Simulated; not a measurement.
# Slab bands of 1T-BiTeBr, single, part 2 of 3

Wanted: the bands of 1T-BiTeBr, single, and its levels against the vacuum.

Plane-wave DFT, PBE-D3(BJ), built-in PAW (the session's first sound run).

So far. Step 2 (Relaxation): The lattice constant a goes from 4.296 to 4.271 Å.

### 3. Bands and layer weights

This step: plane-wave DFT, PBE, built-in PAW.

The bands of the relaxed layer, with projections on the atoms.

The cell differs from the one that the last finished run ended in (c 37.211 → 20.610 Å).

input.yaml reads:

```yaml
crystal:
  lattice:
    - [4.2708459381, 0.0, 0.0]
    - [-2.135422969, 3.698661078, 0.0]
    - [0.0, 0.0, 20.6101756138]
  atoms:
    - { symbol: Br, position: [0.6666666667, 0.3333333333, 0.4124176406] }
    - { symbol: Bi, position: [0.0, 0.0, 0.5015751853] }
    - { symbol: Te, position: [0.3333333333, 0.6666666667, 0.5875823594] }
kpoints:
  mp_grid: { grid: [12, 12, 1] }
  band_path:
    path: [[0, 0, 0], [0.5, 0, 0], [0.33333333, 0.33333333, 0], [0, 0, 0]]
    npoints: 24
hamiltonian:
  xc: pbe
scf:
  occupations: { method: fermi_dirac, width: 0.05 }
  convergence: { dr2_threshold: 1.0e-09 }
efield:
  axis: 3
  dipole_correction: true
  ramp_position: 0.97
  ramp_width: 0.06
output:
  fatbands: true
  dos: { projected: true, e_range: [-8, 5] }
  write_potential: true
  write_density: true
  volumetric_format: npy
  elf: true
```

Launch:

```console
$ dft run input.yaml --threads 2 --pin off --max-ram 3072MiB --backend cpu --events-out ev --progress --plain --runs-dir out
```

Numbers of over 12 decimals in the logs are rounded to 6 here.

What it wrote:

```text
[...]
Crystal: 3 atoms, lattice volume = 325.567 Å³
Basis set: ecut = 420 eV, 6351 PW (Γ)
Bands: 23, of which v1, the nominal top of the filled ones, is band 19 counted from 1 (18 counted from 0)
Symmetry: 6 space group operations
[...]
k-points: 19 of 144 (time reversal used)
[...]
SCF iter   1: F=—  HF=-22161.181679 eV  |F-HF|=—  |Δ(HF+E_count)|=         —  Δρ=1.52e-3  dr2=1.07e-1  ethr=1.77e-3  p=0.113 e·Å  D=6.27e-2 V/Å  ΔV_dip=-1.29 eV  dr2_dipole=3.67e-2  V_vac-E_F(+/−)=4.51/5.80 eV  ⟨swp⟩=9.6  Hψ=2667  notcnv=0
efield: sawtooth ramp at fractional position 0.9700 (set: `efield.ramp_position`, or a place that a band, a saddle search or an elastic batch's reference lends), width 0.0600; the density the first Hamiltonian is built on has a dipole p = 0.113 e·Å; the dipole correction subtracts the counter field D = 6.27e-2 V/Å, which shifts the + side's vacuum level by -1.29 eV against the − side's; the planar-averaged density in the ramp window peaks in size at 5.1e-6 e/Å³
[...]
SCF iter   2: F=—  HF=-22161.222875 eV  |F-HF|=—  |Δ(HF+E_count)|=   4.12e-2  Δρ=3.72e-3  dr2=4.64e-1  ethr=2.82e-4  p=0.019 e·Å  D=1.04e-2 V/Å  ΔV_dip=-0.21 eV  dr2_dipole=1.24e-1  V_vac-E_F(+/−)=5.06/5.28 eV  ⟨swp⟩=4.3  Hψ=1093  notcnv=0  recentre
[...]
SCF iter  10: F=-22161.172547 eV  HF=-22161.172547 eV  |F-HF|=9.09e-11  |Δ(HF+E_count)|=  2.51e-10  Δρ=1.02e-7  dr2=1.19e-10  ethr=2.63e-12  p=0.069 e·Å  D=3.85e-2 V/Å  ΔV_dip=-0.79 eV  dr2_dipole=1.31e-11  V_vac-E_F(+/−)=4.78/5.57 eV  ⟨swp⟩=3.0  Hψ=954  notcnv=0
SCF 1 converged in 10 iterations: F = -22161.172547 eV  dr2 = 1.19e-10
[...]
NSCF: frozen V_eff on 73 k-points
efield: sawtooth ramp at fractional position 0.9700 (kept from the solve that this one continues, or follows in the run), width 0.0600; the density the first Hamiltonian is built on has a dipole p = 0.069 e·Å; the dipole correction subtracts the counter field D = 3.85e-2 V/Å, which shifts the + side's vacuum level by -0.79 eV against the − side's; the planar-averaged density in the ramp window peaks in size at 3.5e-6 e/Å³
[...]
SCF converged after 10 iterations
Free energy (F): -22161.172547 eV
[...]
Internal energy: -22161.172547 eV  (E = F + TS)
E sigma→0 (E₀):  -22161.172547 eV
Fermi energy:    -1.317042 eV
Dipole field:    D = 0.038495 V/Å  (p = 0.069260 e·Å, saw-weighted, corrected)
Work function:   Φ+ = 4.7793 eV   Φ− = 5.5726 eV
Levels:          The Fermi level and band energies are counted from a zero that moves with the ramp; work functions are not
[...]
--- Band table (eV; the first three rows and the last of 19) ---
  k-point 0: bands = [... 15 lower, -3.7547, -2.6553, -2.4057, -2.4057, -0.5184, 0.4007, 0.4007, 2.9807]
  k-point 1: bands = [... 15 lower, -3.8225, -2.9446, -2.4673, -2.3351, -0.1721, 0.3798, 0.5125, 3.0750]
  k-point 2: bands = [... 15 lower, -3.9997, -3.3345, -2.6091, -2.2872, -0.0276, 0.7675, 0.8706, 3.2876]
  k-point 18: bands = [... 15 lower, -5.2995, -3.5825, -3.2561, -2.7282, 0.6981, 1.5273, 1.7860, 4.9671]
```

Wall time 33 s (2 threads of Arm Neoverse V1, shared host); peak memory 0.66 GiB.

Numbers from this step:

* dipole along the normal: 0.06926 e·Å
* gap along the path: 1.729 eV
* smallest direct gap along the path: 1.887 eV
* step between the vacuum levels: -0.7934 eV
* ionisation energy, upper face: 5.710 eV
* electron affinity, upper face: 3.981 eV
* ionisation energy, lower face: 6.503 eV
* gap, the smaller of path and mesh: 1.729 eV

The density of states has structure finer than the step of the table below, so its rows give means over 0.25 eV, whole bins alone (the curve runs from -8 to 2.78 eV). Peaks (eV: height): -2.270: 7.94, -2.170: 10.8, -2.100: 14.4, -1.940: 14.2, -1.390: 7.80, 2.040: 13.2, 2.430: 15.4.

Table of density of states by energy, zero at the Fermi level of the run, which the smearing sets inside the gap; means over each step:

```
energy (eV)  density of states (states/eV a cell)
      -5.00                                     0
      -4.75                                 0.728
      -4.50                                  2.51
      -4.25                                  1.63
      -4.00                                  2.38
      -3.75                                  2.85
      -3.50                                  4.40
      -3.25                                  3.74
      -3.00                                  2.42
      -2.75                                  2.14
      -2.50                                 0.856
      -2.25                                  5.26
      -2.00                                  6.06
      -1.75                                  4.60
      -1.50                                  4.12
      -1.25                                  3.56
      -1.00                                  2.28
      -0.75                                     0
      -0.50                                     0
      -0.25                                     0
       0.00                                     0
       0.25                                     0
       0.50                                     0
       0.75                               0.00855
       1.00                                 0.140
       1.25                                 0.593
       1.50                                  1.69
       1.75                                  3.21
       2.00                                  4.93
       2.25                                  2.17
       2.50                                  5.16
```

Projected DOS per atom over height of the atomic layer and energy from the Fermi level. Layers: Br Bi Te from below.

Ten even steps from '0' (0.00 states/eV) to '9' (2.54 states/eV), each cell a mean:
```
295
173
052
000
000
000
000
102
428
719
604
511
842
432
332
000
000
000
000
000
000
000
```
Columns: height of the atomic layer (Å) from 8.5 to 12.1; rows upwards: energy from the Fermi level (eV) from -7.96 to 2.75.

The electronic bands at the labelled points (eV, zero at the Fermi level of the run, which the smearing sets inside the gap):

```
  point  band 16  band 17  band 18  band 19  band 20  band 21  band 22  band 23
      Γ    -2.44    -1.34    -1.09    -1.09     0.80     1.72     1.72     4.30
halfway    -2.91    -2.11    -1.45    -1.19     1.38     2.34     2.67     4.80
      M    -3.30    -2.19    -1.74    -1.69     1.66     2.60     2.64     4.44
halfway    -3.56    -2.19    -1.97    -1.44     2.19     2.41     2.86     4.96
      K    -3.98    -2.27    -1.94    -1.41     2.02     2.84     3.10     6.28
halfway    -2.89    -2.10    -1.82    -1.03     1.90     2.10     2.77     4.98
      Γ    -2.44    -1.34    -1.09    -1.09     0.80     1.72     1.72     4.30
```

The electronic bands as a text plot (rows in eV, shown from -4.7 to 4.3 only):

```
    4.1 |
    3.7 |
    3.4 |
    3.0 |                         +++++++++++++++++++
    2.6 |        +++++++++++++++++  +++     ++++++   +++++
    2.2 |      ++++++           +++++++           ++++    ++
    1.9 |++++++               +++      ++++++++++++++++++++ +++++
    1.5 |      +++++++++++++++                           +++++
    1.1 |  ++++                                              +++
    0.7 |++                                                     +
    0.3 |
    0.0 |
   -0.4 |
   -0.8 |     *                                         *****
   -1.2 |************                        ***********   ******
   -1.5 |****    ****************************          ****  ****
   -1.9 |    *****    *    **********************************
   -2.3 |**       **** ******************************          **
   -2.7 |*********                                    ***********
   -3.0 |    ** *********                         ****   *****
   -3.4 |      ***   ***************          ****     ***
   -3.8 |         **             ******** ****    *****
   -4.2 |           ***              ***************
   -4.5 |              **********************
         Γ                   M           K                      Γ
```

Valence density in the ca plane at fractional y = 0.000, with atoms of Bi within 0.2 Å of it. It is the smooth field of the valence electrons, not physical close to the nuclei.

Ten steps, logarithmic in the rise over the least value, from '0' (0.0 e/Å³) to '9' (7.3 e/Å³), each cell a mean:
```
00000000000000000000125899853110000000000000
00000000000000000000124677642111000000000000
00000000000000000011122344332211100000000000
00000000000000000112222222222222100000000000
00000000000000000122322111123332210000000000
00000000000000000123322111123332210000000000
00000000000000000122222111222322110000000000
00000000000000000011222233322221100000000000
00000000000000000001123466532211000000000000
00000000000000000000124789753110000000000000
00000000000000000000125899963110000000000000
```
Columns run along c (16.0 Å, from fractional 0.07 to 0.85 of the cell), rows up along a (4.3 Å). Atoms in or near the plane, at fractional coordinates: Bi at (0.50, 0.00).

Electrostatic potential energy in the ca plane at fractional y = 0.000, with atoms of Bi within 0.2 Å of it. With pseudopotentials it is smooth inside the atoms' cores, unlike the true potential.

Values in eV, 6 rows by 16 columns, each cell a mean:
```
  4   4   4   4   4   4   3   0 -28 -35  -5   3   3   4   4   4
  4   4   4   4   4   4   3   1  -6  -9  -1   1   3   4   4   4
  4   4   4   4   4   4   2   0   1   1  -2  -1   3   4   4   4
  4   4   4   4   4   4   3   1   0   0  -2  -1   3   4   4   4
  4   4   4   4   4   4   3   1 -12 -17  -1   2   3   4   4   4
  4   4   4   4   4   4   3  -1 -31 -37  -6   3   3   4   4   4
```
Columns run along c (16.0 Å, from fractional 0.07 to 0.85 of the cell; values clipped at the 3rd and 97th percentile), rows up along a (4.3 Å). Atoms in or near the plane, at fractional coordinates: Bi at (0.50, 0.00).

ELF in the ca plane at fractional y = 0.000, with atoms of Bi within 0.2 Å of it. It is the smooth field of the valence electrons, not physical close to the nuclei.

Ten even steps from '0' (0.00) to '9' (0.77), each cell a mean:
```
00000000000000000000146411353110000000000000
00000000000000000000135654543221100000000000
00000000000000001233223455445555421000000000
00000000000000013578742223357888753100000000
00000000000000125799974111368888875310000000
00000000000000135899985101468888985310000000
00000000000000024789863112367888864210000000
00000000000000012456532344446777642100000000
00000000000000000111124555544443210000000000
00000000000000000000135532453211000000000000
00000000000000000000256322253100000000000000
```
Columns run along c (16.0 Å, from fractional 0.07 to 0.85 of the cell), rows up along a (4.3 Å). Atoms in or near the plane, at fractional coordinates: Bi at (0.50, 0.00).

The gap is 1.73 eV, with the valence edge 5.71 eV and the conduction edge 3.98 eV under the upper vacuum level. Spin-orbit coupling is still left out here.

### 4. With spin-orbit coupling

This step: plane-wave DFT, PBE, fully relativistic PAW with spin-orbit coupling.

Heavy atoms split their bands by spin-orbit coupling, so the bands are run again with fully relativistic files.

input.yaml, the sections that differ from step 3:

```yaml
hamiltonian:
  xc: pbe
  pseudopotentials: { kind: paw_fr }
magnetization:
  noncollinear: true
  spin_orbit: true
scf:
  occupations: { method: fermi_dirac, width: 0.05 }
  convergence: { dr2_threshold: 1.0e-08 }
output:
  fatbands: true
  write_potential: true
  write_density: true
  volumetric_format: npy
kpoints:
  mp_grid: { grid: [12, 12, 1] }
  band_path:
    path: [[0, 0, 0], [0.5, 0, 0], [0.33333333, 0.33333333, 0], [0, 0, 0]]
    npoints: 14
# crystal, efield: as in step 3
```

What it wrote:

```text
[...]
non-collinear run that drives no moment, with spin-orbit: no starting moment large enough to seed its density (crystal.atoms[].spin), no starting occupations that ask for one, no magnetisation constraint and no magnetic field, so the semilocal B_xc is pinned to zero
Crystal: 3 atoms, lattice volume = 325.567 Å³
Basis set: ecut = 420 eV, 6351 PW (Γ)
Bands: 46, of which v1, the nominal top of the filled ones, is band 38 counted from 1 (37 counted from 0)
Symmetry: 6 space group operations + 6 with time reversal
[...]
k-points: 19 of 144 (time reversal used)
Projection manifold: j_resolved (fully-relativistic pseudo-atomic orbitals)
[...]
SCF iter   1: F=—  HF=-22206.177426 eV  |F-HF|=—  |Δ(HF+E_count)|=         —  Δρ=1.16e-2  dr2=1.18e0  dr2_m=0.00e0 (ungated)  ethr=3.10e-3  |M|=0.00e0 ∫|m|=0.00e0 μB  |m|>n=0.0e0 m-floor=0.0e0 τ_xc=0.0e0  β_m=0.30  p=-0.000 e·Å  D=-2.37e-7 V/Å  ΔV_dip=0.00 eV  dr2_dipole=5.04e-2  V_vac-E_F(+/−)=5.29/5.29 eV  ⟨swp⟩=13.1  Hψ=5103  notcnv=0  defer=1
[...]
spin=Noncollinear: Resta preconditioning applied to the charge; magnetization (m_x, m_y, m_z) channels mix plain (no charge-response kernel on spin).
SCF iter   2: F=—  HF=-22205.932921 eV  |F-HF|=—  |Δ(HF+E_count)|=   2.45e-1  Δρ=6.55e-3  dr2=2.40e-1  dr2_m=0.00e0 (ungated)  ethr=3.10e-3  |M|=0.00e0 ∫|m|=0.00e0 μB  |m|>n=0.0e0 m-floor=0.0e0 τ_xc=0.0e0  β_m=0.39  p=0.063 e·Å  D=3.52e-2 V/Å  ΔV_dip=-0.72 eV  dr2_dipole=3.94e-4  V_vac-E_F(+/−)=5.20/5.92 eV  ⟨swp⟩=2.9  Hψ=1228  notcnv=0  defer=29
[...]
SCF iter  10: F=-22205.904684 eV  HF=-22205.904684 eV  |F-HF|=8.80e-10  |Δ(HF+E_count)|=   1.47e-8  Δρ=5.91e-7  dr2=3.30e-9  dr2_m=0.00e0 (ungated)  ethr=2.63e-11  |M|=0.00e0 ∫|m|=0.00e0 μB  |m|>n=0.0e0 m-floor=0.0e0 τ_xc=0.0e0  p=0.083 e·Å  D=4.60e-2 V/Å  ΔV_dip=-0.95 eV  dr2_dipole=6.07e-10  V_vac-E_F(+/−)=4.95/5.90 eV  ⟨swp⟩=14.4  Hψ=3267  notcnv=0
SCF 1 converged in 10 iterations: F = -22205.904684 eV  dr2 = 3.30e-9
[...]
SCF converged after 10 iterations
Magnetization: |M| = 0.0000 μB,  M = (+0.0000, +0.0000, +0.0000) μB
Absolute magnetization: 0.0000 μB (∫|m|)
  site 0: m = (+0.0000, +0.0000, +0.0000) μB, |m| = 0.0000 μB  (R = 1.27 Å)
  site 1: m = (+0.0000, +0.0000, +0.0000) μB, |m| = 0.0000 μB  (R = 1.25 Å)
  site 2: m = (+0.0000, +0.0000, +0.0000) μB, |m| = 0.0000 μB  (R = 1.25 Å)
Free energy (F): -22205.904684 eV
[...]
Internal energy: -22205.904677 eV  (E = F + TS)
E sigma→0 (E₀):  -22205.904681 eV
Entropy (-TS):   -0.000007 eV (-0.002 meV/atom)
Fermi energy:    -1.580792 eV
Dipole field:    D = 0.045982 V/Å  (p = 0.082730 e·Å, saw-weighted, corrected)
Work function:   Φ+ = 4.9502 eV   Φ− = 5.8979 eV
[...]
--- Band table (eV; the first three rows and the last of 19) ---
  k-point 0: bands = [... 34 lower, -2.3401, -2.3401, -2.0722, -2.0722, -1.1955, -1.1955, 0.3622, 0.3622, ... 4 higher]
  k-point 1: bands = [... 34 lower, -2.7445, -2.3897, -2.1279, -2.1073, -0.9510, -0.8533, 0.5259, 0.5712, ... 4 higher]
  k-point 2: bands = [... 34 lower, -2.8117, -2.6484, -2.1906, -2.1661, -0.6690, -0.4766, 0.7194, 0.9960, ... 4 higher]
  k-point 18: bands = [... 34 lower, -3.3119, -3.2586, -2.7366, -2.6569, 0.0750, 0.7336, 1.0284, 1.9140, ... 4 higher]
```

Elapsed: 2.5 min, on 2 threads; peak memory 1.4 GiB.

Numbers from this step:

```
dipole along the normal            : 0.08273 e·Å
gap along the path                 : 0.8655 eV
smallest direct gap along the path : 0.8767 eV
step between the vacuum levels     : -0.9477 eV
ionisation energy, upper face      : 5.430 eV
electron affinity, upper face      : 4.565 eV
ionisation energy, lower face      : 6.378 eV
gap, the smaller of path and mesh  : 0.8655 eV
```

The electronic bands at the labelled points (eV, zero at the Fermi level of the run, which the smearing sets inside the gap):

```
  point  band 35  band 36  band 37  band 38  band 39  band 40  band 41  band 42
      Γ    -0.76    -0.76    -0.49    -0.49     0.39     0.39     1.94     1.94
halfway    -1.35    -1.24    -0.81    -0.81     1.07     1.43     2.45     2.79
      M    -1.57    -1.57    -1.22    -1.22     1.51     1.51     2.83     2.83
halfway    -1.77    -1.60    -1.22    -1.05     1.67     2.01     2.81     3.09
      K    -1.73    -1.68    -1.16    -1.08     1.66     2.31     2.61     3.49
halfway    -1.58    -1.51    -0.81    -0.70     1.39     1.64     2.70     2.72
      Γ    -0.76    -0.76    -0.49    -0.49     0.39     0.39     1.94     1.94
```

The gap is 0.87 eV, with the valence edge 5.43 eV and the conduction edge 4.56 eV under the upper vacuum level.

(Continued in part 3 of 3.)

[Logs are printed without paths, hosts, clocks, repeated set-up lines and the standing remarks that a program may print on its own settings, such as how far it seeks lower states.]

[Hosts, paths, dates, database ids (printed as entryN), source tags and the programs' standing remarks are cut or masked in the printed files.]

[Maps of the electrostatic potential energy from the program leave out the sawtooth potential of an applied field or a dipole correction, so their vacuum need not be flat; planar profiles and work functions include it.]
